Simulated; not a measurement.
# Calculated records

Hg2C (model cell, started as antifluorite): from the cell to its phonons. Symmetry: Fm-3m, No. 225, cubic system. The conventional cell has a = 6.064 Å, b = 6.064 Å, c = 6.064 Å, α = 90.00°, β = 90.00°, γ = 90.00°. C has 8 Hg at 2.63 Å nearest. Nearest to Hg lie 4 C at 2.63 Å. Farther neighbours are not listed. The calculation used DFT PBE, scalar-relativistic, plane waves, PAW, with cutoff 420 eV, 12×12×12 k-mesh, 4×4×4 q-mesh, Methfessel-Paxton occupations, smearing width 0.2 eV in one of its runs. The space group after relaxation (within 0.01 Å) is Fm-3m. The volume per atom is 18.6 Å³, the electronic character is no gap on this mesh and the highest optical mode at the zone centre (no LO-TO term) is 86.4 cm⁻¹. The lowest optical zone-centre mode is -246 cm⁻¹. The lowest mode on the q mesh (acoustic modes at Γ apart) is -246 cm⁻¹ and the highest frequency on the path or at a solved wavevector is 243 cm⁻¹. For “imaginary modes on the 4×4×4 q mesh” the answer is yes. It took 5 runs, 8.6 min in all on 4 threads of Arm Neoverse V2, shared host (the runs of this entry). Modes are clearly imaginary (beyond 10i cm⁻¹) at 8 of the 8 irreducible wavevectors, most at Γ (245.8i cm⁻¹), so this structure is not a minimum of the energy. The optical modes at Γ span -246 to 86 cm⁻¹ (negative means imaginary). The structure was built from a prototype and need not be the compound's stable phase. The program's warnings: phonon interpolation lacks quadrupole term and vibrations at or below zero. With no gap, or one that is small against the smearing, the frequencies hang on the k mesh and the smearing, most of all near Kohn anomalies. Spin-orbit coupling is left out, which can matter for the heavy elements here. The starting cell was built on a prototype and not taken from a measurement, so the phase need not exist. These are harmonic frequencies at zero temperature: anharmonic shifts, linewidths and thermal expansion are left out.

```xyz
3
Lattice="0.0000 3.0319 3.0319 3.0319 0.0000 3.0319 3.0319 3.0319 0.0000" Properties=species:S:1:pos:R:3 pbc="T T T"
C     0.0000    0.0000    0.0000
Hg    1.5159    1.5159    1.5159
Hg    4.5478    4.5478    4.5478
```

[Logs are printed without paths, hosts, clocks, repeated set-up lines and the standing remarks that a program may print on its own settings, such as how far it seeks lower states.]

[Hosts, paths, dates, database ids (printed as entryN), source tags and the programs' standing remarks are cut or masked in the printed files.]
